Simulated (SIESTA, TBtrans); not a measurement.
# Green-function transport: 7 atomic layers of Si(001) between CoSi2(001) leads (relaxed at zero bias, lead layers held), part 2 of 2

Aim: how much does the transmission of 7 atomic layers of Si(001) between CoSi2(001) leads (relaxed at zero bias, lead layers held) hang on the level of theory, and what does each level cost? The current runs along the third cell vector; the first and last atoms are layers of the leads.

SIESTA 5.4.2 and TBtrans 5.4.2; PBE, numerical atomic orbitals (DZP), PseudoDojo norm-conserving files converted to PSML; other levels are named step by step (the session's first sound run).

So far, conductance (G₀): step 5 (transmission at zero bias, case PBE, DZP, periodic) 0.112. Also open channels of the lead: step 5 1.54.

### Step 6. The junction at zero bias, case basis SZP

This step: PBE, numerical atomic orbitals (SZP), PseudoDojo norm-conserving files converted to PSML; periodic run of the junction (SIESTA 5.4.2).

Changed here: basis SZP. A smaller basis is cheaper as a rule and a larger one more complete; the conductance shows what that is worth. The electrode was run again at this level first.

File DEV.fdf:

```
SystemLabel DEV
NumberOfAtoms 45
NumberOfSpecies 2
%block ChemicalSpeciesLabel
  1 27 Co
  2 14 Si
%endblock ChemicalSpeciesLabel
LatticeConstant 1.0 Ang
%block LatticeVectors
  3.818377 0.000000 0.000000
  0.000000 3.818377 0.000000
  0.000000 0.000000 43.599500
%endblock LatticeVectors
AtomicCoordinatesFormat Ang
%block AtomicCoordinatesAndAtomicSpecies
  0.000000 0.000000 0.675000 1
  1.909188 0.000000 2.025000 2
  0.000000 1.909188 2.025000 2
  1.909188 1.909188 3.375000 1
  1.909188 0.000000 4.725000 2
  0.000000 1.909188 4.725000 2
  0.000000 0.000000 6.075000 1
  1.909188 0.000000 7.425000 2
  0.000000 1.909188 7.425000 2
  1.909188 1.909188 8.775000 1
  1.909188 0.000000 10.125000 2
  0.000000 1.909188 10.125000 2
  0.000000 -0.000000 11.453635 1
  1.909188 -0.000000 12.732177 2
  -0.000000 1.909188 12.769810 2
  1.909188 1.909188 14.146920 1
  1.909188 -0.000000 15.288967 2
  -0.000000 1.909188 15.510351 2
  -0.000000 -0.000000 17.016328 2
  1.909188 -0.000000 18.418075 2
  1.909188 1.909188 19.774015 2
  -0.000000 1.909188 21.124913 2
  -0.000000 -0.000000 22.475861 2
  1.909188 -0.000000 23.831520 2
  1.909188 1.909188 25.233133 2
  1.909188 -0.000000 26.961403 2
  -0.000000 1.909188 26.738909 2
  -0.000000 -0.000000 28.104118 1
  1.909188 -0.000000 29.522500 2
  -0.000000 1.909188 29.483917 2
  1.909188 1.909188 30.803684 1
  1.909188 -0.000000 32.150850 2
  -0.000000 1.909188 32.144159 2
  0.000000 0.000000 33.474500 1
  1.909188 0.000000 34.824500 2
  0.000000 1.909188 34.824500 2
  1.909188 1.909188 36.174500 1
  1.909188 0.000000 37.524500 2
  0.000000 1.909188 37.524500 2
  0.000000 0.000000 38.874500 1
  1.909188 0.000000 40.224500 2
  0.000000 1.909188 40.224500 2
  1.909188 1.909188 41.574500 1
  1.909188 0.000000 42.924500 2
  0.000000 1.909188 42.924500 2
%endblock AtomicCoordinatesAndAtomicSpecies
XC.Functional GGA
XC.Authors PBE
PAO.BasisSize SZP
PAO.EnergyShift 0.01 Ry
PAO.SplitNorm 0.15
Mesh.Cutoff 300 Ry
ElectronicTemperature 300 K
Spin non-polarized
MaxSCFIterations 200
SCF.MustConverge true
SCF.DM.Tolerance 0.0001
SCF.H.Tolerance 0.001 eV
SCF.Mixer.Method Pulay
SCF.Mixer.Weight 0.05
SCF.Mixer.History 10
WriteMullikenPop 1
%block kgrid.MonkhorstPack
  8 0 0 0.0
  0 8 0 0.0
  0 0 2 0.0
%endblock kgrid.MonkhorstPack
%block TS.Elecs
  Left
  Right
%endblock TS.Elecs
%block TS.Elec.Left
  HS ELEC.TSHS
  DM-init bulk
  chemical-potential Left
  semi-inf-direction -A3
  electrode-position 1
  bulk true
  Eta 0.0001 eV
  Out-of-core true
  tbt.Out-of-core false
%endblock TS.Elec.Left
%block TS.Elec.Right
  HS ELEC.TSHS
  DM-init bulk
  chemical-potential Right
  semi-inf-direction +A3
  electrode-position end -1
  bulk true
  Eta 0.0001 eV
  Out-of-core true
  tbt.Out-of-core false
%endblock TS.Elec.Right
%block TS.ChemPots
  Left
  Right
%endblock TS.ChemPots
%block TS.ChemPot.Left
  mu V/2
  contour.eq
    begin
      C-Left
      T-Left
    end
%endblock TS.ChemPot.Left
%block TS.Contour.C-Left
  part circle
  from -120.0 eV + V/2 to -10 kT + V/2
  points 40
  method g-legendre
%endblock TS.Contour.C-Left
%block TS.Contour.T-Left
  part tail
  from prev to inf
  points 10
  method g-fermi
%endblock TS.Contour.T-Left
%block TS.ChemPot.Right
  mu -V/2
  contour.eq
    begin
      C-Right
      T-Right
    end
%endblock TS.ChemPot.Right
%block TS.Contour.C-Right
  part circle
  from -120.0 eV - V/2 to -10 kT - V/2
  points 40
  method g-legendre
%endblock TS.Contour.C-Right
%block TS.Contour.T-Right
  part tail
  from prev to inf
  points 10
  method g-fermi
%endblock TS.Contour.T-Right
TS.Elecs.Neglect.Principal true
TS.Contours.Eq.Pole 2.5 eV
%block TS.Contours.nEq
  neq
%endblock TS.Contours.nEq
%block TS.Contour.nEq.neq
  part line
  from -|V|/2 - 5 kT to |V|/2 + 5 kT
  delta 0.02 eV
  method mid-rule
%endblock TS.Contour.nEq.neq
Diag.ParallelOverK true
SaveElectrostaticPotential true
DM.UseSaveDM true
SolutionMethod diagon
TS.HS.Save true
```

On the command line:

```sh
$ OMP_NUM_THREADS=1 mpirun -n 4 siesta DEV.fdf > szp.scf0.out
```

Wall time 4.5 min (4 MPI ranks of Arm Neoverse V1, shared host); peak memory 1.4 GiB.

This step gave:

```
free energy  : -53756.5418 eV
Fermi energy : -4.573 eV
orbitals     : 453
lead step    : -0.02098 eV
```

Counted from each run's Fermi level, the end layer's on-site energies lie 0.021 eV from those of the bulk electrode, a small step on average. The largest force on an atom between the electrode layers is 0.57 eV/Å.

### Step 7. Transmission at zero bias, case basis SZP

This step: PBE, numerical atomic orbitals (SZP), PseudoDojo norm-conserving files converted to PSML; Hamiltonian of the periodic cell between leads' self-energies (TBtrans 5.4.2).

File TBT.fdf:

```
TS.Voltage 0 eV
TBT.HS DEV.TSHS
%block TBT.k
  14 0 0 0.0
  0 14 0 0.0
  0 0 1 0.0
%endblock TBT.k
%block TBT.Contour.line
  from -1.02 eV to 1.02 eV
  delta 0.04 eV
  method mid-rule
%endblock TBT.Contour.line
TBT.T.Bulk true
TBT.DOS.Gf true
TBT.T.Eig 0
TBT.Elecs.Eta 0.0001 eV
%include DEV.fdf
```

On the command line:

```sh
$ OMP_NUM_THREADS=1 mpirun -n 4 tbtrans TBT.fdf > szp.tbt0.out
```

The job ended after 3.6 min (4 MPI ranks; peak memory 0.25 GiB).

Numbers from this step:

```yaml
transmission_at_the_fermi_level: 0.09864
conductance: 0.09915 G₀
conductance_per_area: 5.27e13 S/m²
```

One spin. The transmission by energy, zero at the Fermi level:

energy (eV), transmission and a bar from the least value:
```
   -1.000      0.166 #########################
   -0.920      0.189 ##############################
   -0.880      0.177 ############################
   -0.800      0.166 #########################
   -0.760      0.173 ###########################
   -0.720      0.142 #####################
   -0.640      0.132 ###################
   -0.600      0.131 ###################
   -0.520      0.129 ##################
   -0.440      0.116 ################
   -0.360      0.093 ############
   -0.320      0.086 ##########
   -0.240      0.083 ##########
   -0.160      0.086 ##########
   -0.120      0.093 ###########
   -0.080      0.110 ###############
   -0.040      0.102 #############
    0.000      0.099 #############
    0.040      0.094 ############
    0.080      0.107 ##############
    0.120      0.081 #########
    0.160      0.063 ######
    0.240      0.071 #######
    0.320      0.075 ########
    0.360      0.094 ############
    0.440      0.069 #######
    0.520      0.053 ####
    0.600      0.046 ##
    0.640      0.046 ##
    0.720      0.034 
    0.800      0.035 
    0.880      0.033 
    0.920      0.034 
    1.000      0.035
```

The conductance is 0.0991 G0, 11 % under that of the case PBE, DZP, periodic. Per area that is a resistance of 0.0190 Ω µm², or 17.7 fΩ m² once the contact resistance of the lead's 1.511 channels (thermal mean) is taken off.

### Step 8. Levels compared

This step: transmission of one junction over levels of basis, functional and code, with cost (SIESTA post-processed).

The levels are set side by side. They share one geometry, unless a row names other leads, so they differ by the settings that each row names.

Times from shared hosts. Ladder, by row:

```
             level  program  T at E_F, sum over listed spins  conductance (G0)  r.m.s. of T(E) from the first row  core-minutes, all zero-bias steps
PBE, DZP, periodic  TBtrans                           0.1105            0.1115                                  0                              92.52
         basis SZP  TBtrans                          0.09864           0.09915                            0.01685                              34.02
```

1e-10 stands for smaller values and for energies where a level's lead has no channel. Table of transmission by energy, zero at the Fermi level:

```
energy (eV)  PBE, DZP, periodic  basis SZP
     -1.000               0.204      0.166
     -0.920               0.206      0.189
     -0.800               0.188      0.166
     -0.760               0.203      0.173
     -0.720               0.168      0.142
     -0.600               0.142      0.131
     -0.520               0.146      0.129
     -0.440               0.149      0.116
     -0.320              0.0987     0.0857
     -0.240              0.0977     0.0830
     -0.160              0.0946     0.0859
     -0.080               0.120      0.110
     -0.040               0.118      0.102
      0.000               0.111     0.0986
      0.040               0.107     0.0938
      0.160              0.0677     0.0635
      0.240              0.0650     0.0709
      0.320              0.0711     0.0746
      0.360              0.0934     0.0943
      0.440              0.0737     0.0692
      0.520              0.0579     0.0532
      0.600              0.0502     0.0458
      0.720              0.0539     0.0341
      0.800              0.0363     0.0347
      0.920              0.0407     0.0344
      1.000              0.0383     0.0353
```

### Step 9. What came out

| Property | Result |
| --- | --- |
| conductance, PBE, DZP, periodic | 0.112 G₀ |
| conductance, basis SZP | 0.0991 G₀ |
| largest force component left on a free atom in the relaxation shown, at its settings | 0.0753 eV/Å |

What this shows: The conductance is 0.112 G0 by PBE, DZP, periodic and spans 0.0991 (basis SZP) to 0.112 G0 (PBE, DZP, periodic) over the 2 levels of the ladder counted here; side tests aren't counted. So the choice hardly matters here. In the case PBE, DZP, periodic the junction passes 7.2 % of what the lead's channels allow. Among rungs that give a conductance the cost spans 34 to 93 core-minutes on shared hosts, where costs within about 30 % count as alike and the number of cycles enters too; no other level comes within 10 % of the conductance by PBE, DZP, periodic. In the case basis SZP T(E) doesn't run one way near the Fermi level; it lies from 0.094 to 0.11 within 0.08 eV. The transverse mesh and the energy step were not refined, so the conductance is not shown to be converged. The barrier is strained to the lead's lattice, with one termination and registry; semilocal functionals give it too small a gap. Of the session's 8 records, 1 is not shown: repeated electrode runs and relaxations, cycles of the same form as earlier ones, some side tests of settings, or summaries that rest on unsound runs.

[Logs are printed without paths, hosts, clocks, repeated set-up lines and the standing remarks that a program may print on its own settings, such as how far it seeks lower states.]

[Hosts, paths, dates, database ids (printed as entryN), source tags and the programs' standing remarks are cut or masked in the printed files.]
